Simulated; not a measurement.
# Y on Pt(110): change of the work function

Aim: the work function of Pt(110) at several coverages of Y (longbridge site), and the dipole that each adsorbate carries.

Calculated with an electronic-structure code; plane-wave DFT, PBE, built-in PAW, in the first sound run; inputs show where later runs differ.

## Step 1: Set-up

The cell holds 5 atoms: 5 Pt. Cell: a = 3.920 Å, b = 2.772 Å, c = 23.544 Å, α = 90.0°, β = 90.0°, γ = 90.0°. Vacuum lies along c.

## Step 2: The clean slab

The bare slab comes first, as the zero from which every change is counted. The two lowest layers are held at bulk places and the upper ones relax. The dipole correction removes the false field that a one-sided slab makes across the periodic vacuum, so each face gets a flat vacuum level of its own.

input.yaml

```yaml
crystal:
  lattice:
    - [3.92, 0.0, 0.0]
    - [0.0, 2.7718585823, 0.0]
    - [0.0, 0.0, 23.5437171645]
  atoms:
    - { symbol: Pt, position: [0.0, 0.0, 0.3822675891] }
    - { symbol: Pt, position: [0.5, 0.5, 0.4411337946] }
    - { symbol: Pt, position: [0.0, 0.0, 0.5] }
    - { symbol: Pt, position: [0.5, 0.5, 0.5588662054] }
    - { symbol: Pt, position: [0.0, 0.0, 0.6177324109] }
kpoints:
  mp_grid: { grid: [8, 11, 1] }
hamiltonian:
  xc: pbe
scf:
  occupations: { method: fermi_dirac, width: 0.1 }
  convergence: { dr2_threshold: 1.0e-08 }
efield:
  axis: 3
  dipole_correction: true
  ramp_position: 0.97
  ramp_width: 0.06
relax:
  f_tol: 0.02
  max_steps: 60
  constraints: [{ sites: [0, 1] }]
output:
  write_potential: true
  write_density: true
  volumetric_format: npy
```

On the command line:

```sh
$ dft run input.yaml --threads 8 --pin off --max-ram 12288MiB --backend cpu --events-out ev --progress --plain --runs-dir out
```

Numbers of over 12 decimals in the logs are rounded to 6 here.

The log of the run:

```text
Engine: dft, aarch64-unknown-linux-gnu
Pseudopotentials: kind: paw
Pseudopotential: Pt, paw, valence charge 18, recommended cutoff 420 eV (normal), Pt.paw
Functional definition: PBE
  parameter kappa = 0.804
  parameter beta = 0.066725
  exchange = pbe_x(kappa = kappa, mu = beta*pi^2/3)
  correlation = pbe_c(beta = beta)
Crystal: 5 atoms, lattice volume = 255.819 Å³
Basis set: ecut = 420 eV, 4967 PW (Γ), exchange–correlation on 54×40×320 points (8 copies of the dense FFT grid, shifted against one another)
Bands: 54, of which v1, the nominal top of the filled ones, is band 45 counted from 1 (44 counted from 0)
Symmetry: 4 space group operations
k-points: 30 of 88
Non-local potential: Pt, projectors of the file, l = 0: 3, l = 1: 2, l = 2: 2, l = 3: 1
PAW form: soft (Blöchl's): semilocal exchange-correlation on the pseudo side does not see the compensation charge
PAW one-centre angular grid: Pt, 590 points (default); XC on 64 Gauss nodes
Initial density: superposition of atomic densities (neutral atoms: chi_scale 0, normalization atom), corrected by the library's trained network
Initial wavefunctions: pseudopotential atomic-orbital guess
Functional: x = pbe(κ = 0.804, μ = 0.219515), c = pbe(β = 0.066725)
SCF iter   1: F=—  HF=-62612.572173 eV  |F-HF|=—  |Δ(HF+E_count)|=         —  Δρ=7.74e-3  dr2=8.25e-1  ethr=1.77e-3  p=0.000 e·Å  D=1.11e-13 V/Å  ΔV_dip=-0.00 eV  dr2_dipole=1.74e-7  V_vac-E_F(+/−)=4.98/4.98 eV  ⟨swp⟩=7.9  Hψ=7024  notcnv=0  defer=15
efield: sawtooth ramp at fractional position 0.9700 (set: `efield.ramp_position`, or a place that a band, a saddle search or an elastic batch's reference lends), width 0.0600; the density the first Hamiltonian is built on has a dipole p = 0.000 e·Å; the dipole correction subtracts the counter field D = 1.11e-13 V/Å, which shifts the + side's vacuum level by -0.00 eV against the − side's; the planar-averaged density in the ramp window peaks in size at 3.5e-6 e/Å³
preconditioner: auto → LDOS  [metal: Δε(μ)=0.025 eV  Ē_g=6.779 eV  σ=0.100 eV  W_gap=0.06  n_scr=48 (ndim 8)  ℏωp=16.4 eV  f_vac=0.632  D(μ)=9.45/eV (n_scr^D=66)  β→1.0]
SCF iter   2: F=—  HF=-62612.548401 eV  |F-HF|=—  |Δ(HF+E_count)|=   2.38e-2  Δρ=5.53e-3  dr2=1.13e-1  ethr=9.17e-4  p=-0.000 e·Å  D=-4.05e-6 V/Å  ΔV_dip=0.00 eV  dr2_dipole=1.11e-7  V_vac-E_F(+/−)=5.24/5.24 eV  ⟨swp⟩=2.7  Hψ=2103  notcnv=0  defer=29
SCF iter   3: F=—  HF=-62612.540395 eV  |F-HF|=—  |Δ(HF+E_count)|=   8.01e-3  Δρ=2.23e-3  dr2=7.72e-2  ethr=1.25e-4  p=-0.000 e·Å  D=-8.46e-7 V/Å  ΔV_dip=0.00 eV  dr2_dipole=4.29e-8  V_vac-E_F(+/−)=5.20/5.20 eV  ⟨swp⟩=2.0  Hψ=2506  notcnv=0  defer=29
SCF iter   4: F=—  HF=-62612.536043 eV  |F-HF|=—  |Δ(HF+E_count)|=   4.35e-3  Δρ=9.49e-4  dr2=3.77e-3  ethr=8.57e-5  p=0.000 e·Å  D=2.99e-7 V/Å  ΔV_dip=-0.00 eV  dr2_dipole=2.86e-9  V_vac-E_F(+/−)=5.28/5.28 eV  ⟨swp⟩=1.6  Hψ=1648  notcnv=0  defer=29
SCF iter   5: F=—  HF=-62612.536544 eV  |F-HF|=—  |Δ(HF+E_count)|=   5.01e-4  Δρ=3.29e-4  dr2=4.45e-4  ethr=4.18e-6  p=0.000 e·Å  D=3.54e-7 V/Å  ΔV_dip=-0.00 eV  dr2_dipole=3.37e-10  V_vac-E_F(+/−)=5.28/5.28 eV  ⟨swp⟩=2.0  Hψ=2410  notcnv=0  defer=29
SCF iter   6: F=—  HF=-62612.536544 eV  |F-HF|=—  |Δ(HF+E_count)|=   4.72e-7  Δρ=1.62e-4  dr2=1.29e-4  ethr=4.95e-7  p=0.000 e·Å  D=2.38e-7 V/Å  ΔV_dip=-0.00 eV  dr2_dipole=1.44e-11  V_vac-E_F(+/−)=5.28/5.28 eV  ⟨swp⟩=2.0  Hψ=2344  notcnv=0  defer=29
SCF iter   7: F=—  HF=-62612.536540 eV  |F-HF|=—  |Δ(HF+E_count)|=   4.01e-6  Δρ=7.44e-5  dr2=2.59e-5  ethr=1.44e-7  p=0.000 e·Å  D=7.25e-8 V/Å  ΔV_dip=-0.00 eV  dr2_dipole=8.79e-12  V_vac-E_F(+/−)=5.28/5.28 eV  ⟨swp⟩=1.8  Hψ=1866  notcnv=0  defer=29
SCF iter   8: F=—  HF=-62612.536544 eV  |F-HF|=—  |Δ(HF+E_count)|=   3.91e-6  Δρ=1.78e-5  dr2=1.52e-6  ethr=2.88e-8  p=0.000 e·Å  D=9.33e-9 V/Å  ΔV_dip=-0.00 eV  dr2_dipole=3.13e-12  V_vac-E_F(+/−)=5.28/5.28 eV  ⟨swp⟩=2.0  Hψ=2325  notcnv=0  defer=29
SCF iter   9: F=—  HF=-62612.536575 eV  |F-HF|=—  |Δ(HF+E_count)|=   3.14e-5  Δρ=6.86e-6  dr2=2.12e-7  ethr=1.69e-9  p=-0.000 e·Å  D=-1.45e-8 V/Å  ΔV_dip=0.00 eV  dr2_dipole=4.96e-12  V_vac-E_F(+/−)=5.28/5.28 eV  ⟨swp⟩=2.0  Hψ=2417  notcnv=0  defer=29
SCF iter  10: F=—  HF=-62612.536575 eV  |F-HF|=—  |Δ(HF+E_count)|=   1.49e-7  Δρ=2.68e-6  dr2=2.62e-8  ethr=2.35e-10  p=-0.000 e·Å  D=-1.11e-8 V/Å  ΔV_dip=0.00 eV  dr2_dipole=1.14e-12  V_vac-E_F(+/−)=5.28/5.28 eV  ⟨swp⟩=2.0  Hψ=2317  notcnv=0  defer=29
SCF iter  11: F=-62612.536575 eV  HF=-62612.536575 eV  |F-HF|=3.43e-9  |Δ(HF+E_count)|=   3.20e-8  Δρ=6.85e-7  dr2=3.19e-9  ethr=1.11e-11  p=-0.000 e·Å  D=-1.43e-9 V/Å  ΔV_dip=0.00 eV  dr2_dipole=2.15e-13  V_vac-E_F(+/−)=5.28/5.28 eV  ⟨swp⟩=10.0  Hψ=11407  notcnv=0
SCF 1 converged in 11 iterations: F = -62612.536575 eV  dr2 = 3.19e-9
  greatest PAW one-centre occupation: 1.000 electrons in one spin orbital (limit 2), on the Pt atom at site 2 (counted from 0), in its partial waves of l = 0
relax step   1: F+E_penalty+E_count = -62612.53657549 eV  Δ(F+E_penalty+E_count) = +0.000e0 eV  max|allowed force component| = 1.234e0 eV/Å  Δτ_max = 0.0000 Å  (11 SCF iters, accepted)
Initial density: handed on by an earlier stage of this run
Initial wavefunctions: those handed on with the density
iter 1 solved again at ethr=1.38e-3 eV; its pass at ethr=3.10e-3 eV (dr2=1.25e0 eV) is discarded
SCF iter   1: F=—  HF=-62612.660525 eV  |F-HF|=—  |Δ(HF+E_count)|=         —  Δρ=1.11e-2  dr2=1.22e0  ethr=1.38e-3  p=-0.000 e·Å  D=-6.95e-7 V/Å  ΔV_dip=0.00 eV  dr2_dipole=2.88e-1  V_vac-E_F(+/−)=5.27/5.27 eV  ⟨swp⟩=1.0  Hψ=6257  notcnv=0  defer=23
efield: sawtooth ramp at fractional position 0.9700 (set: `efield.ramp_position`, or a place that a band, a saddle search or an elastic batch's reference lends), width 0.0600; the density the first Hamiltonian is built on has a dipole p = -0.000 e·Å; the dipole correction subtracts the counter field D = -6.95e-7 V/Å, which shifts the + side's vacuum level by +0.00 eV against the − side's; the planar-averaged density in the ramp window peaks in size at 2.0e-6 e/Å³
preconditioner: auto → LDOS  [metal: Δε(μ)=0.011 eV  Ē_g=6.855 eV  σ=0.100 eV  W_gap=0.03  n_scr=48 (ndim 8)  ℏωp=16.4 eV  f_vac=0.631  D(μ)=9.88/eV (n_scr^D=70)  β→1.0]
SCF iter   2: F=—  HF=-62612.641046 eV  |F-HF|=—  |Δ(HF+E_count)|=   1.95e-2  Δρ=4.08e-3  dr2=5.77e-2  ethr=1.35e-3  p=-0.002 e·Å  D=-1.37e-3 V/Å  ΔV_dip=0.03 eV  dr2_dipole=2.69e-3  V_vac-E_F(+/−)=5.33/5.30 eV  ⟨swp⟩=2.2  Hψ=1938  notcnv=0  defer=23
[...]
SCF iter   3: F=—  HF=-62612.634221 eV  |F-HF|=—  |Δ(HF+E_count)|=   2.22e-4  Δρ=7.54e-4  dr2=4.99e-3  ethr=5.00e-6  p=-0.002 e·Å  D=-1.64e-3 V/Å  ΔV_dip=0.04 eV  dr2_dipole=5.15e-4  V_vac-E_F(+/−)=5.33/5.30 eV  ⟨swp⟩=3.0  Hψ=2950  notcnv=0  defer=30
SCF iter   4: F=—  HF=-62612.633752 eV  |F-HF|=—  |Δ(HF+E_count)|=   4.69e-4  Δρ=1.79e-4  dr2=2.84e-4  ethr=5.00e-6  p=-0.002 e·Å  D=-1.25e-3 V/Å  ΔV_dip=0.03 eV  dr2_dipole=1.21e-6  V_vac-E_F(+/−)=5.32/5.29 eV  ⟨swp⟩=2.0  Hψ=2394  notcnv=0  defer=30
SCF iter   5: F=—  HF=-62612.633742 eV  |F-HF|=—  |Δ(HF+E_count)|=   9.91e-6  Δρ=1.08e-4  dr2=6.85e-5  ethr=3.15e-7  p=-0.002 e·Å  D=-1.35e-3 V/Å  ΔV_dip=0.03 eV  dr2_dipole=2.17e-7  V_vac-E_F(+/−)=5.33/5.29 eV  ⟨swp⟩=2.0  Hψ=2358  notcnv=0  defer=30
SCF iter   6: F=—  HF=-62612.633736 eV  |F-HF|=—  |Δ(HF+E_count)|=   6.78e-6  Δρ=3.85e-5  dr2=1.37e-5  ethr=7.61e-8  p=-0.002 e·Å  D=-1.40e-3 V/Å  ΔV_dip=0.03 eV  dr2_dipole=6.78e-10  V_vac-E_F(+/−)=5.33/5.29 eV  ⟨swp⟩=2.0  Hψ=2303  notcnv=0  defer=30
SCF iter   7: F=—  HF=-62612.633735 eV  |F-HF|=—  |Δ(HF+E_count)|=   5.76e-7  Δρ=1.51e-5  dr2=1.13e-6  ethr=1.52e-8  p=-0.002 e·Å  D=-1.43e-3 V/Å  ΔV_dip=0.03 eV  dr2_dipole=1.58e-8  V_vac-E_F(+/−)=5.33/5.29 eV  ⟨swp⟩=2.0  Hψ=2304  notcnv=0  defer=30
SCF iter   8: F=—  HF=-62612.633768 eV  |F-HF|=—  |Δ(HF+E_count)|=   3.26e-5  Δρ=4.93e-6  dr2=1.66e-7  ethr=1.25e-9  p=-0.002 e·Å  D=-1.42e-3 V/Å  ΔV_dip=0.03 eV  dr2_dipole=9.36e-9  V_vac-E_F(+/−)=5.33/5.29 eV  ⟨swp⟩=2.0  Hψ=2370  notcnv=0  defer=30
SCF iter   9: F=—  HF=-62612.633768 eV  |F-HF|=—  |Δ(HF+E_count)|=   1.23e-7  Δρ=2.54e-6  dr2=3.38e-8  ethr=1.84e-10  p=-0.002 e·Å  D=-1.42e-3 V/Å  ΔV_dip=0.03 eV  dr2_dipole=2.63e-10  V_vac-E_F(+/−)=5.33/5.29 eV  ⟨swp⟩=1.9  Hψ=1947  notcnv=0  defer=30
SCF iter  10: F=-62612.633768 eV  HF=-62612.633768 eV  |F-HF|=9.95e-9  |Δ(HF+E_count)|=   2.84e-8  Δρ=1.11e-6  dr2=6.21e-9  ethr=1.11e-11  p=-0.002 e·Å  D=-1.41e-3 V/Å  ΔV_dip=0.03 eV  dr2_dipole=5.28e-11  V_vac-E_F(+/−)=5.33/5.29 eV  ⟨swp⟩=9.5  Hψ=10749  notcnv=0
SCF 3 converged in 10 iterations: F = -62612.633768 eV  dr2 = 6.21e-9
relax step   3: F+E_penalty+E_count = -62612.63376782 eV  Δ(F+E_penalty+E_count) = -5.569e-3 eV  max|allowed force component| = 3.701e-2 eV/Å  Δτ_max = 0.0269 Å  (10 SCF iters, accepted)
SCF iter   1: F=—  HF=-62612.633887 eV  |F-HF|=—  |Δ(HF+E_count)|=         —  Δρ=3.64e-4  dr2=3.41e-4  ethr=6.49e-5  p=-0.002 e·Å  D=-1.41e-3 V/Å  ΔV_dip=0.03 eV  dr2_dipole=2.34e-5  V_vac-E_F(+/−)=5.33/5.29 eV  ⟨swp⟩=2.0  Hψ=2407  notcnv=0  defer=30
efield: sawtooth ramp at fractional position 0.9700 (set: `efield.ramp_position`, or a place that a band, a saddle search or an elastic batch's reference lends), width 0.0600; the density the first Hamiltonian is built on has a dipole p = -0.002 e·Å; the dipole correction subtracts the counter field D = -1.41e-3 V/Å, which shifts the + side's vacuum level by +0.03 eV against the − side's; the planar-averaged density in the ramp window peaks in size at 1.7e-6 e/Å³
preconditioner: auto → LDOS  [metal: Δε(μ)=0.005 eV  Ē_g=6.853 eV  σ=0.100 eV  W_gap=0.01  n_scr=48 (ndim 8)  ℏωp=16.4 eV  f_vac=0.630  D(μ)=10.04/eV (n_scr^D=70)  β→1.0]
SCF iter   2: F=—  HF=-62612.633892 eV  |F-HF|=—  |Δ(HF+E_count)|=   4.90e-6  Δρ=1.68e-4  dr2=1.53e-4  ethr=3.79e-7  p=-0.002 e·Å  D=-1.31e-3 V/Å  ΔV_dip=0.03 eV  dr2_dipole=2.45e-5  V_vac-E_F(+/−)=5.32/5.29 eV  ⟨swp⟩=2.4  Hψ=3144  notcnv=0  defer=30
SCF iter   3: F=—  HF=-62612.633875 eV  |F-HF|=—  |Δ(HF+E_count)|=   1.77e-5  Δρ=5.55e-5  dr2=2.63e-5  ethr=1.70e-7  p=-0.002 e·Å  D=-1.30e-3 V/Å  ΔV_dip=0.03 eV  dr2_dipole=2.29e-7  V_vac-E_F(+/−)=5.32/5.29 eV  ⟨swp⟩=2.0  Hψ=2617  notcnv=0  defer=30
SCF iter   4: F=—  HF=-62612.633875 eV  |F-HF|=—  |Δ(HF+E_count)|=   1.44e-7  Δρ=2.93e-5  dr2=4.84e-6  ethr=2.93e-8  p=-0.002 e·Å  D=-1.27e-3 V/Å  ΔV_dip=0.03 eV  dr2_dipole=2.05e-9  V_vac-E_F(+/−)=5.32/5.29 eV  ⟨swp⟩=2.0  Hψ=2353  notcnv=0  defer=30
SCF iter   5: F=—  HF=-62612.633894 eV  |F-HF|=—  |Δ(HF+E_count)|=   1.88e-5  Δρ=1.28e-5  dr2=1.59e-6  ethr=5.38e-9  p=-0.002 e·Å  D=-1.25e-3 V/Å  ΔV_dip=0.03 eV  dr2_dipole=1.58e-8  V_vac-E_F(+/−)=5.32/5.29 eV  ⟨swp⟩=1.7  Hψ=1851  notcnv=0  defer=30
SCF iter   6: F=—  HF=-62612.633894 eV  |F-HF|=—  |Δ(HF+E_count)|=   5.12e-7  Δρ=3.72e-6  dr2=9.81e-8  ethr=1.77e-9  p=-0.002 e·Å  D=-1.24e-3 V/Å  ΔV_dip=0.03 eV  dr2_dipole=2.16e-9  V_vac-E_F(+/−)=5.32/5.29 eV  ⟨swp⟩=1.3  Hψ=1625  notcnv=0  defer=30
SCF iter   7: F=-62612.633894 eV  HF=-62612.633894 eV  |F-HF|=6.18e-9  |Δ(HF+E_count)|=   6.64e-8  Δρ=1.10e-6  dr2=7.05e-9  ethr=1.11e-11  p=-0.002 e·Å  D=-1.23e-3 V/Å  ΔV_dip=0.03 eV  dr2_dipole=2.97e-10  V_vac-E_F(+/−)=5.32/5.29 eV  ⟨swp⟩=8.6  Hψ=12309  notcnv=0
SCF 4 converged in 7 iterations: F = -62612.633894 eV  dr2 = 7.05e-9
relax step   4: F+E_penalty+E_count = -62612.63389414 eV  Δ(F+E_penalty+E_count) = -1.263e-4 eV  max|allowed force component| = 1.860e-3 eV/Å  Δτ_max = 0.0074 Å  (7 SCF iters, accepted)
NSCF: frozen V_eff on 30 k-points
the band table was solved once a step of the walk had ended and its energy, with any forces and stress, was formed, with the checks that follow a solve (8523 applications of the Hamiltonian). They found nothing against the state; the energy, forces and stress were not computed again (output.eigenvalues in the input reference)
SCF converged after 7 iterations
Free energy (F): -62612.633894 eV
Harris-Foulkes:  -62612.633894 eV  (|F-HF|=6.18e-9)
Internal energy: -62612.312920 eV  (E = F + TS)
E sigma→0 (E₀):  -62612.473407 eV
Entropy (-TS):   -0.320975 eV (-64.195 meV/atom)
Fermi energy:    3.101517 eV
Dipole field:    D = -0.001255 V/Å  (p = -0.001774 e·Å, saw-weighted, corrected)
Work function:   Φ+ = 5.3228 eV   Φ− = 5.2933 eV
Levels:          The Fermi level and band energies are counted from a zero that moves with the ramp; work functions are not
--- Per-component energies (eV) ---
  E_band       = -2423.957913
  E_kinetic    = 3182.389378
  E_local      = -138371.651487  (includes V_loc(G=0)·N_el)
  E_nonlocal   = 1001.743561
  E_hartree    = 67357.157527
  E_xc         = -1303.893099
  E_vxc        = -1507.130395  (∫ρ·V_xc dr)
  E_paw        = -47270.681356  (= ΣΔE_a)
  E_vpaw       = -1443.646941  (= ΣTr[D̂ρ^β])
  E_aug_tail   = 0.000988  (compensation charges beyond the density's cutoff)
  E_efield     = 0.000001  (sawtooth field / dipole correction)
  E_vefield    = 0.005412  (∫n·V_field dr)
  E_ewald      = 52792.621568
  E_smearing   = -0.320975  (= −TS)
  E_closure    = -0.000000  (closes the sum)
  Σ components = -62612.633894   (vs F -62612.633894, Δ=0.00e0)
--- Forces (eV/Å), atoms counted from 1 ---
  atom   1  Pt     0.00000000     0.00000000     0.67610114
  atom   2  Pt     0.00000000     0.00000000    -0.67901846
  atom   3  Pt     0.00000000     0.00000000     0.00099658
  atom   4  Pt     0.00000000     0.00000000     0.00185957
  atom   5  Pt     0.00000000     0.00000000     0.00004079
  max |Σ_I F_I| component: 2.04e-5 eV/Å
--- Band table (eV; the first three rows and the last of 30) ---
  k-point 0: bands = [... 41 lower, 2.0854, 2.3190, 2.7127, 2.9728, 2.9799, 3.1498, 3.5634, 4.7305, ... 5 higher]
  k-point 1: bands = [... 41 lower, 2.1780, 2.3054, 2.4796, 2.8351, 3.0904, 3.1601, 3.4145, 4.9337, ... 5 higher]
  k-point 2: bands = [... 41 lower, 2.2371, 2.2692, 2.4175, 2.7409, 2.9844, 3.3596, 3.5746, 5.4846, ... 5 higher]
  k-point 29: bands = [... 41 lower, 3.0941, 3.0978, 3.1468, 3.2864, 4.3105, 4.6684, 6.8948, 7.4679, ... 5 higher]
--- Relaxed structure (4 steps of the walk, 4 accepted, 0 SCFs on fresh bases) ---
  F+E_penalty+E_count = -62612.63389414 eV   max|allowed force component| = 1.860e-3 eV/Å
  atoms:
    - { symbol: Pt, position: [0.0, 0.0, 0.3822675891] }
    - { symbol: Pt, position: [0.5, 0.5, 0.4411337946] }
    - { symbol: Pt, position: [0.0, 0.0, 0.501610] }
    - { symbol: Pt, position: [0.5, 0.5, 0.566494] }
    - { symbol: Pt, position: [0.0, 0.0, 0.618665] }
```

Elapsed: 22 s, on 8 threads of Arm Neoverse V1, shared host; peak memory 0.97 GiB.

The steps of the relaxation:

```tsv
step	energy less that of the first step (eV)	largest force component (eV/Å)
1	0.0000	1.2338
2	-0.0916	0.2632
3	-0.0972	0.0370
4	-0.0973	0.0019
```

Forces are held to the 4 operations that the run works with; a distortion that breaks them can't arise in this run.

The atoms that moved most (Å):

```tsv
atom	dx	dy	dz	length
Pt4	0.000	0.000	0.180	0.180
Pt3	0.000	0.000	0.038	0.038
Pt5	0.000	0.000	0.022	0.022
```

This step gave:

- energy at zero smearing: -62612.4734 eV
- work function, upper face: 5.323 eV
- work function, lower face: 5.293 eV
- dipole along the normal: -0.001774 e·Å
- step between the vacuum levels: 0.02955 eV

Running mean over 1.386 Å of the planar mean; the ramp of the sawtooth is left out. The electron's electrostatic potential energy less the Fermi level by z:

z (Å), electron's electrostatic potential energy less the Fermi level (eV) and a bar from the least value:
```
      3.0        5.3 ##############################
      3.5        5.3 ##############################
      4.0        5.3 ##############################
      4.5        5.3 ##############################
      5.0        5.3 ##############################
      5.5        5.3 ##############################
      6.0        5.3 ##############################
      6.5        5.2 ##############################
      7.0        5.0 #############################
      7.5        4.0 ############################
      8.0        0.3 ######################
      8.5       -5.8 ############
      9.0      -10.2 #####
      9.5      -11.5 ###
     10.0      -11.8 ###
     10.5      -11.8 ###
     11.0      -11.7 ###
     11.5      -11.6 ###
     12.0      -11.1 ####
     12.5      -10.5 #####
     13.0      -11.2 ####
     13.5      -13.0 #
     14.0      -13.6 
     14.5      -11.8 ###
     15.0       -6.9 ###########
     15.5       -0.5 #####################
     16.0        3.7 ###########################
     16.5        5.0 #############################
     17.0        5.2 ##############################
     17.5        5.3 ##############################
     18.0        5.3 ##############################
     18.5        5.3 ##############################
     19.0        5.3 ##############################
     19.5        5.3 ##############################
     20.0        5.3 ##############################
     20.5        5.3 ##############################
```

The relaxation took 4 steps and lowered the energy by 0.097 eV; the largest force on the free atoms ends at 0.0019 eV/Å.

The work function of the upper face is 5.32 eV.

(Part 1 of 5 ends here.)

[Logs are printed without paths, hosts, clocks, repeated set-up lines and the standing remarks that a program may print on its own settings, such as how far it seeks lower states.]

[Hosts, paths, dates, database ids (printed as entryN), source tags and the programs' standing remarks are cut or masked in the printed files.]

[Maps of the electrostatic potential energy from the program leave out the sawtooth potential of an applied field or a dipole correction, so their vacuum need not be flat; planar profiles and work functions include it.]
